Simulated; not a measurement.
# Is ReS (hypothetical, F-43m) stable when the ions move?, part 3 of 4

How do the phonons of ReS (hypothetical) change with temperature at fixed cell? The crystal structure is hypothetical: it was made by swapping elements on a known structure type.

DFT PBEsol, scalar-relativistic, plane waves, PAW.

So far. Step 2 (Probe on a coarse mesh): The start is under -30 GPa at this level and looks like a metal on this mesh. Step 5 (Tight relaxation): The residual pressure is 0.0041 GPa, small enough for phonons. The relaxed cell has a = 5.184 Å (conventional setting).

**7. Sampling the crystal at temperature**

Harmonic theory ignores how far atoms move; here frames sampled at temperature supply the forces, and the run stops at an error target or a frame limit.

input.yaml reads:

```yaml
crystal:
  lattice:
    - [0.0, 2.5919503667, 2.5919503667]
    - [2.5919503667, 0.0, 2.5919503667]
    - [2.5919503667, 2.5919503667, 0.0]
  atoms:
    - { symbol: Re, position: [0.0, 0.0, 0.0] }
    - { symbol: S, position: [0.25, 0.25, 0.25] }
kpoints:
  mp_grid: { grid: [8, 8, 8] }
hamiltonian:
  xc: pbesol
scf:
  occupations: { method: methfessel_paxton, width: 0.2 }
output:
  stress: true
  eigenvalues: true
phonons:
  method: fd
  supercell: [2, 2, 2]
  temperatures: { t_max: 1000, t_step: 50 }
  qpath:
    path:
      - [[0.0, 0.0, 0.0], [-0.5, -0.5, 0.0], [-0.375, -0.375, 0.25]]
      - [[-0.375, 0.0, 0.375], [0.0, 0.0, 0.0], [0.0, 0.0, 0.5], [-0.5, -0.25, 0.25], [-0.5, -0.5, 0.0]]
    npoints: 10
  self_consistent:
    temperatures: [50.0, 200.0, 400.0, 800.0]
    max_frames: 96
    max_frequency_error: 3.0
  dielectric: false
  interpolated_qmesh: [13, 13, 13]
```

Command:

```bash
$ dft run input.yaml --threads 8 --pin off --max-ram 16384MiB --backend cpu --events-out ev --progress --plain --runs-dir out
```

Numbers of over 12 decimals in the logs are rounded to 6 here.

Log:

```text
[...]
Crystal: 16 atoms, lattice volume = 278.612 Å³
Basis set: ecut = 420 eV, 5577 PW (Γ), exchange–correlation on 100×100×100 points (8 copies of the dense FFT grid, shifted against one another)
Bands: 120, of which v1, the nominal top of the filled ones, is band 84 counted from 1 (83 counted from 0)
Symmetry: 192 space group operations
k-points: 8 of 64 (time reversal used)
[...]
SCF iter   1: F=—  HF=-92972.628371 eV  |F-HF|=—  |Δ(HF+E_count)|=         —  Δρ=4.51e-8  dr2=6.51e-12  ethr=1.00e-12  ⟨swp⟩=3.2  Hψ=2330  notcnv=0  defer=3
[...]
SCF iter   2: F=-92972.628371 eV  HF=-92972.628371 eV  |F-HF|=1.46e-11  |Δ(HF+E_count)|=  2.91e-11  S|Δr|=    0.00e0  Δρ=3.14e-8  dr2=3.36e-12  ethr=1.00e-12  ⟨swp⟩=4.9  Hψ=1880  notcnv=0
SCF 1 converged in 2 iterations: F = -92972.628371 eV  dr2 = 3.36e-12
[...]
phonons: the bands overlap, so this run is a metal and interpolates without the dipole-dipole term. If the crystal is really an insulator or semiconductor, its LO-TO splitting is missing
Symmetry: 4 space group operations
k-points: 18 of 64 (time reversal used)
[...]
SCF iter   8: F=-92972.628316 eV  HF=-92972.628316 eV  |F-HF|=0.00e0  |Δ(HF+E_count)|=  1.46e-11  S|Δr|=    0.00e0  Δρ=1.39e-8  dr2=9.85e-13  ethr=1.00e-12  ⟨swp⟩=5.0  Hψ=7273  notcnv=0
SCF 2 converged in 8 iterations: F = -92972.628316 eV  dr2 = 9.85e-13
[...]
SCF iter   7: F=-92972.628314 eV  HF=-92972.628314 eV  |F-HF|=4.37e-11  |Δ(HF+E_count)|=    0.00e0  S|Δr|=    0.00e0  Δρ=2.95e-8  dr2=4.34e-12  ethr=1.00e-12  ⟨swp⟩=5.1  Hψ=7724  notcnv=0
SCF 3 converged in 7 iterations: F = -92972.628314 eV  dr2 = 4.34e-12
[...]
── the supercell at rest and the probe, ahead of the frames of phonons at temperature ──
Symmetry: 1 space group operations
k-points: 36 of 64 (time reversal used)
[...]
SCF iter   1: F=—  HF=-92972.623273 eV  |F-HF|=—  |Δ(HF+E_count)|=         —  Δρ=6.13e-3  dr2=4.92e-2  ethr=1.77e-3  ⟨swp⟩=5.4  Hψ=16208  notcnv=0  defer=83
[...]
SCF iter   8: F=-92972.628371 eV  HF=-92972.628371 eV  |F-HF|=3.06e-10  |Δ(HF+E_count)|=   2.18e-9  S|Δr|=    0.00e0  Δρ=4.52e-7  dr2=8.07e-10  ethr=1.00e-12  ⟨swp⟩=4.0  Hψ=12446  notcnv=0
SCF 1 converged in 8 iterations: F = -92972.628371 eV  dr2 = 8.07e-10
[...]
SCF iter   1: F=—  HF=-92972.620308 eV  |F-HF|=—  |Δ(HF+E_count)|=         —  Δρ=6.13e-3  dr2=4.94e-2  ethr=1.77e-3  ⟨swp⟩=5.1  Hψ=16150  notcnv=0  defer=91
[...]
SCF iter   8: F=-92972.625452 eV  HF=-92972.625452 eV  |F-HF|=4.80e-10  |Δ(HF+E_count)|=   1.69e-9  S|Δr|=    0.00e0  Δρ=5.84e-7  dr2=1.16e-9  ethr=1.00e-12  ⟨swp⟩=4.0  Hψ=12369  notcnv=0
SCF 2 converged in 8 iterations: F = -92972.625452 eV  dr2 = 1.16e-9
[...]
── population 1 of phonons at temperature: 8 frames at 800 K, the first ──
── frame 1/8 of population 1 ──
SCF iter   1: F=—  HF=-92970.826126 eV  |F-HF|=—  |Δ(HF+E_count)|=         —  Δρ=8.75e-3  dr2=2.12e-1  ethr=1.77e-3  ⟨swp⟩=5.4  Hψ=16457  notcnv=0  defer=142
[...]
SCF iter   9: F=-92970.797498 eV  HF=-92970.797498 eV  |F-HF|=6.98e-10  |Δ(HF+E_count)|=   1.16e-9  S|Δr|=    0.00e0  Δρ=5.46e-7  dr2=1.48e-9  ethr=1.00e-12  ⟨swp⟩=4.0  Hψ=12358  notcnv=0
SCF 1 converged in 9 iterations: F = -92970.797498 eV  dr2 = 1.48e-9
[...]
── frame 2/8 of population 1 ──
[...]
SCF 1 converged in 9 iterations: F = -92970.663980 eV  dr2 = 7.70e-10
── frame 3/8 of population 1 ──
[...]
SCF 1 converged in 9 iterations: F = -92971.491801 eV  dr2 = 9.24e-10
── frame 4/8 of population 1 ──
[...]
SCF 1 converged in 9 iterations: F = -92971.516047 eV  dr2 = 7.78e-10
── frame 5/8 of population 1 ──
[...]
SCF 1 converged in 9 iterations: F = -92971.787221 eV  dr2 = 5.72e-10
── frame 6/8 of population 1 ──
[...]
SCF 1 converged in 9 iterations: F = -92971.850277 eV  dr2 = 4.73e-10
── frame 7/8 of population 1 ──
[...]
SCF 1 converged in 9 iterations: F = -92971.570184 eV  dr2 = 8.74e-10
[...]
── frame 8/8 of population 1 ──
[...]
SCF 1 converged in 9 iterations: F = -92971.716846 eV  dr2 = 1.18e-9
── the sums over 8 frames in 1 population(s) of phonons at temperature ──
── population 2 of phonons at temperature: 8 frames at 800 K, for 800 K, where the frames come to no Gaussian ──
── frame 1/8 of population 2 ──
[...]
SCF 1 converged in 10 iterations: F = -92970.802116 eV  dr2 = 1.78e-10
[...]
── frame 2/8 of population 2 ──
[...]
SCF 1 converged in 10 iterations: F = -92970.679461 eV  dr2 = 1.45e-10
── frame 3/8 of population 2 ──
[...]
SCF 1 converged in 9 iterations: F = -92971.329789 eV  dr2 = 1.20e-9
── frame 4/8 of population 2 ──
[...]
SCF 1 converged in 9 iterations: F = -92971.504825 eV  dr2 = 1.54e-9
── frame 5/8 of population 2 ──
[...]
SCF 1 converged in 9 iterations: F = -92971.457867 eV  dr2 = 1.15e-9
── frame 6/8 of population 2 ──
[...]
SCF 1 converged in 10 iterations: F = -92971.360822 eV  dr2 = 1.28e-10
── frame 7/8 of population 2 ──
[...]
SCF 1 converged in 10 iterations: F = -92971.404703 eV  dr2 = 1.76e-10
── frame 8/8 of population 2 ──
[...]
SCF 1 converged in 9 iterations: F = -92970.891448 eV  dr2 = 1.44e-9
── the sums over 16 frames in 2 population(s) of phonons at temperature ──
[...]
── frame 1/8 of population 3 ──
[...]
q 0.0000 0.0000 0.0000
           442.70      441.80 ±  2.30      394.95 ± 65.19
           442.70      441.80 ±  2.30      394.95 ± 65.19
           442.70      441.80 ±  2.30      394.95 ± 65.19
      q 0.0000 0.0000 0.5000, and 3 like it
           -23.47       15.25 ±  0.17       11.64 ± 10.30
           -23.47       15.25 ±  0.17       11.64 ± 10.30
           127.21      127.49 ±  1.15      124.10 ±  3.60
           423.96      419.55 ±  0.76      406.73 ±  2.08
           423.96      419.55 ±  0.76      406.73 ±  2.08
           428.80      426.36 ±  0.85      418.67 ±  1.77
      q 0.0000 0.5000 0.5000, and 2 like it
            37.21       36.90 ±  0.77       32.58 ±  5.04
            37.21       36.90 ±  0.77       32.58 ±  5.04
           146.88      145.07 ±  1.24      143.37 ±  2.08
           398.06      394.85 ±  0.96      390.24 ±  5.37
           398.06      394.85 ±  0.96      390.24 ±  5.37
           404.41      416.76 ±  3.48      410.80 ±  5.21
  at 200 K
[...]
the crystal stands in this phase at this temperature, as far as these wave vectors tell
    the ions' mean positions are those at rest
[...]
pressure -1.9332 ± 0.1002 GPa; at rest -0.1797, so that the ions' motion makes -1.7535
[...]
nothing is told beyond the Gaussian: the rings are not walked yet
[...]
q 0.0000 0.0000 0.0000
           442.70      433.73 ±  1.91      391.47 ±  5.80
           442.70      433.73 ±  1.91      391.47 ±  5.80
           442.70      433.73 ±  1.91      391.47 ±  5.80
      q 0.0000 0.0000 0.5000, and 3 like it
           -23.47       24.13 ±  0.26       19.93 ±  0.98
           -23.47       24.13 ±  0.26       19.93 ±  0.98
           127.21      124.99 ±  1.32      119.15 ±  3.31
           423.96      411.54 ±  1.29      392.30 ±  2.84
           423.96      411.54 ±  1.29      392.30 ±  2.84
           428.80      421.02 ±  2.10      408.70 ±  4.72
      q 0.0000 0.5000 0.5000, and 2 like it
            37.21       37.16 ±  0.64       27.58 ±  1.89
            37.21       37.16 ±  0.64       27.58 ±  1.89
           146.88      141.29 ±  0.89      137.61 ±  1.59
           398.06      390.67 ±  1.60      383.02 ±  2.14
           398.06      390.67 ±  1.60      383.02 ±  2.14
           404.41      422.44 ±  1.39      414.12 ±  3.27
  at 400 K
[...]
least sure of them: 26.78 ± 4.08 cm⁻¹ at q 0.5000 0.5000 0.0000
[...]
the ions' mean positions are those at rest
[...]
pressure -2.6958 ± 0.1074 GPa; at rest -0.1797, so that the ions' motion makes -2.5161
[...]
nothing is told beyond the Gaussian: the rings are not walked yet
[...]
q 0.0000 0.0000 0.0000
           442.70      420.92 ±  1.61      378.54 ± 12.14
           442.70      420.92 ±  1.61      378.54 ± 12.14
           442.70      420.92 ±  1.61      378.54 ± 12.14
      q 0.0000 0.0000 0.5000, and 3 like it
           -23.47       29.13 ±  0.30       24.65 ±  1.12
           -23.47       29.13 ±  0.30       24.65 ±  1.12
           127.21      121.81 ±  1.23      114.75 ±  1.86
           423.96      406.46 ±  1.62      383.34 ±  4.81
           423.96      406.46 ±  1.62      383.34 ±  4.81
           428.80      416.64 ±  2.07      401.52 ±  3.10
      q 0.0000 0.5000 0.5000, and 2 like it
            37.21       38.86 ±  0.80       26.78 ±  4.08
[...]
at 800 K
[...]
the ions' mean positions are those at rest
[...]
pressure -3.3768 ± 0.4593 GPa; at rest -0.1797, so that the ions' motion makes -3.1971
[...]
nothing is told beyond the Gaussian: the rings are not walked yet
[...]
q 0.0000 0.0000 0.0000
[...]
q 0.0000 0.0000 0.5000, and 3 like it
[...]
q 0.0000 0.5000 0.5000, and 2 like it
[...]
ASR residual: 7.316e-5 → 0.000e0 eV/Å²; symmetrization residual: 4.591e-5 eV/Å²
  largest component of a force at the reference: 9.6e-17 eV/Å
  ASR residual per site (eV/Å²): 6.27e-6 7.32e-5
  Γ frequencies (cm⁻¹): 0.00 0.00 0.00 442.70 442.70 442.70
[...]
--- Phonons at temperature: the self-consistent harmonic approximation ---
[...]
96 frames of 16 atoms (2×2×2 cells), in populations of 8, 8, 8, 8, 16 at 800 K and 8, 8 at 400 K and 8, 8 at 200 K and 8, 8 at 50 K: more are wanted, and no further population, 8 frames at the least, fits in what max_frames allows one start; under checkpoint.write `dft run <dir>` goes on
  the path integrals asked for 32 more solves than the limit allowed
  at 50 K
[...]
the model misses much: the errors then fall with the number of frames alone
[...]
the ions' mean positions are those at rest
[...]
pressure -0.8676 ± 0.0391 GPa; at rest -0.1797, so that the ions' motion makes -0.6880
[...]
nothing is told beyond the Gaussian: 99.359 % of the sampling's steps took an ion over 7 of its spreads from its place (0.1 % are allowed): the fitted surface does not hold it there
[...]
q 0.0000 0.0000 0.0000
[...]
q 0.0000 0.0000 0.5000, and 3 like it
[...]
q 0.0000 0.5000 0.5000, and 2 like it
[...]
at 200 K
[...]
the ions' mean positions are those at rest
[...]
pressure -1.9332 ± 0.1002 GPa; at rest -0.1797, so that the ions' motion makes -1.7535
[...]
q 0.0000 0.0000 0.0000
[...]
q 0.0000 0.0000 0.5000, and 3 like it
[...]
q 0.0000 0.5000 0.5000, and 2 like it
[...]
at 400 K
[...]
least sure of them: 26.78 ± 4.08 cm⁻¹ at q 0.5000 0.5000 0.0000
[...]
the ions' mean positions are those at rest
[...]
pressure -2.6958 ± 0.1074 GPa; at rest -0.1797, so that the ions' motion makes -2.5161
[...]
q 0.0000 0.0000 0.0000
[...]
q 0.0000 0.0000 0.5000, and 3 like it
[...]
q 0.0000 0.5000 0.5000, and 2 like it
[...]
at 800 K
[...]
the ions' mean positions are those at rest
[...]
pressure -3.3768 ± 0.4593 GPa; at rest -0.1797, so that the ions' motion makes -3.1971
[...]
q 0.0000 0.0000 0.0000
[...]
q 0.0000 0.0000 0.5000, and 3 like it
           -23.47       33.56 ±  0.75       27.57 ±  2.35
           -23.47       33.56 ±  0.75       27.57 ±  2.35
           127.21      117.89 ±  7.36      106.40 ± 10.97
           423.96      395.60 ±  3.91      362.59 ± 10.12
           423.96      395.60 ±  3.91      362.59 ± 10.12
           428.80      406.88 ±  6.20      379.12 ± 12.29
      q 0.0000 0.5000 0.5000, and 2 like it
            37.21       40.32 ±  2.64       23.64 ± 12.56
            37.21       40.32 ±  2.64       23.64 ± 12.56
           146.88      132.36 ±  6.88      121.63 ±  9.70
           398.06      378.68 ±  2.16      357.75 ±  5.93
           398.06      378.68 ±  2.16      357.75 ±  5.93
           404.41      413.87 ±  6.66      390.66 ± 11.32
Error: phonons at temperature: no further population, 8 frames at the least, fits in what phonons.self_consistent.max_frames allows one start, and more are wanted: allow more, or, under checkpoint.write, run the directory again, which goes on from those that it has
The harmonic force constants that this run solved are whole in <dir>
[key lines of the parts left out:]
SCF converged after 2 iterations
free energy -11621.499918 ± 0.000139 eV a cell, of which vibrations 0.078628; entropy 22.137 ± 0.150 J/(mol·K) of cells
Fermi energy:    14.046323 eV
P = ⅓ Tr σ = -0.1797 GPa (-1.797 kbar)
```

It took 30 min on 8 threads of Arm Neoverse V1, shared host; peak memory 2.3 GiB.

Numbers from this step:

```yaml
frames_solved: 96
pressure_of_the_lattice_at_rest: -0.1797 GPa
```

50 K; each column in its own order of rank; one wavevector of each set of like ones; translations left out; no LO-TO term. Modes at 50K, by row:

| q1 | q2 | q3 | rank | harmonic (cm⁻¹) | gaussian (cm⁻¹) | gaussian error (cm⁻¹) | hessian (cm⁻¹) | hessian error (cm⁻¹) | path integral (cm⁻¹) | path integral error (cm⁻¹) |
| --- | --- | --- | --- | --- | --- | --- | --- | --- | --- | --- |
| 0 | 0 | 0 | 1 | 442.7 | 441.8 | 2.3 | 394.9 | 65.2 | - | - |
| 0 | 0 | 0 | 2 | 442.7 | 441.8 | 2.3 | 394.9 | 65.2 | - | - |
| 0 | 0 | 0 | 3 | 442.7 | 441.8 | 2.3 | 394.9 | 65.2 | - | - |
| 0 | 0 | 0.5 | 1 | -23.5 | 15.3 | 0.2 | 11.6 | 10.3 | - | - |
| 0 | 0 | 0.5 | 2 | -23.5 | 15.3 | 0.2 | 11.6 | 10.3 | - | - |
| 0 | 0 | 0.5 | 3 | 127.2 | 127.5 | 1.2 | 124.1 | 3.6 | - | - |
| 0 | 0 | 0.5 | 4 | 424 | 419.6 | 0.8 | 406.7 | 2.1 | - | - |
| 0 | 0 | 0.5 | 5 | 424 | 419.6 | 0.8 | 406.7 | 2.1 | - | - |
| 0 | 0 | 0.5 | 6 | 428.8 | 426.4 | 0.9 | 418.7 | 1.8 | - | - |
| 0 | 0.5 | 0.5 | 1 | 37.2 | 36.9 | 0.8 | 32.6 | 5 | - | - |
| 0 | 0.5 | 0.5 | 2 | 37.2 | 36.9 | 0.8 | 32.6 | 5 | - | - |
| 0 | 0.5 | 0.5 | 3 | 146.9 | 145.1 | 1.2 | 143.4 | 2.1 | - | - |
| 0 | 0.5 | 0.5 | 4 | 398.1 | 394.8 | 1 | 390.2 | 5.4 | - | - |
| 0 | 0.5 | 0.5 | 5 | 398.1 | 394.8 | 1 | 390.2 | 5.4 | - | - |
| 0 | 0.5 | 0.5 | 6 | 404.4 | 416.8 | 3.5 | 410.8 | 5.2 | - | - |

200 K; each column in its own order of rank; one wavevector of each set of like ones; translations left out; no LO-TO term. Modes at 200K, by row:

| q1 | q2 | q3 | rank | harmonic (cm⁻¹) | gaussian (cm⁻¹) | gaussian error (cm⁻¹) | hessian (cm⁻¹) | hessian error (cm⁻¹) | path integral (cm⁻¹) | path integral error (cm⁻¹) |
| --- | --- | --- | --- | --- | --- | --- | --- | --- | --- | --- |
| 0 | 0 | 0 | 1 | 442.7 | 433.7 | 1.9 | 391.5 | 5.8 | - | - |
| 0 | 0 | 0 | 2 | 442.7 | 433.7 | 1.9 | 391.5 | 5.8 | - | - |
| 0 | 0 | 0 | 3 | 442.7 | 433.7 | 1.9 | 391.5 | 5.8 | - | - |
| 0 | 0 | 0.5 | 1 | -23.5 | 24.1 | 0.3 | 19.9 | 1 | - | - |
| 0 | 0 | 0.5 | 2 | -23.5 | 24.1 | 0.3 | 19.9 | 1 | - | - |
| 0 | 0 | 0.5 | 3 | 127.2 | 125 | 1.3 | 119.1 | 3.3 | - | - |
| 0 | 0 | 0.5 | 4 | 424 | 411.5 | 1.3 | 392.3 | 2.8 | - | - |
| 0 | 0 | 0.5 | 5 | 424 | 411.5 | 1.3 | 392.3 | 2.8 | - | - |
| 0 | 0 | 0.5 | 6 | 428.8 | 421 | 2.1 | 408.7 | 4.7 | - | - |
| 0 | 0.5 | 0.5 | 1 | 37.2 | 37.2 | 0.6 | 27.6 | 1.9 | - | - |
| 0 | 0.5 | 0.5 | 2 | 37.2 | 37.2 | 0.6 | 27.6 | 1.9 | - | - |
| 0 | 0.5 | 0.5 | 3 | 146.9 | 141.3 | 0.9 | 137.6 | 1.6 | - | - |
| 0 | 0.5 | 0.5 | 4 | 398.1 | 390.7 | 1.6 | 383 | 2.1 | - | - |
| 0 | 0.5 | 0.5 | 5 | 398.1 | 390.7 | 1.6 | 383 | 2.1 | - | - |
| 0 | 0.5 | 0.5 | 6 | 404.4 | 422.4 | 1.4 | 414.1 | 3.3 | - | - |

(Continued in part 4 of 4.)

[Logs are printed without paths, hosts, clocks, repeated set-up lines and the standing remarks that a program may print on its own settings, such as how far it seeks lower states.]

[Hosts, paths, dates, database ids (printed as entryN), source tags and the programs' standing remarks are cut or masked in the printed files.]

[A step with changed settings may run another functional than the one named; its input shows which.]
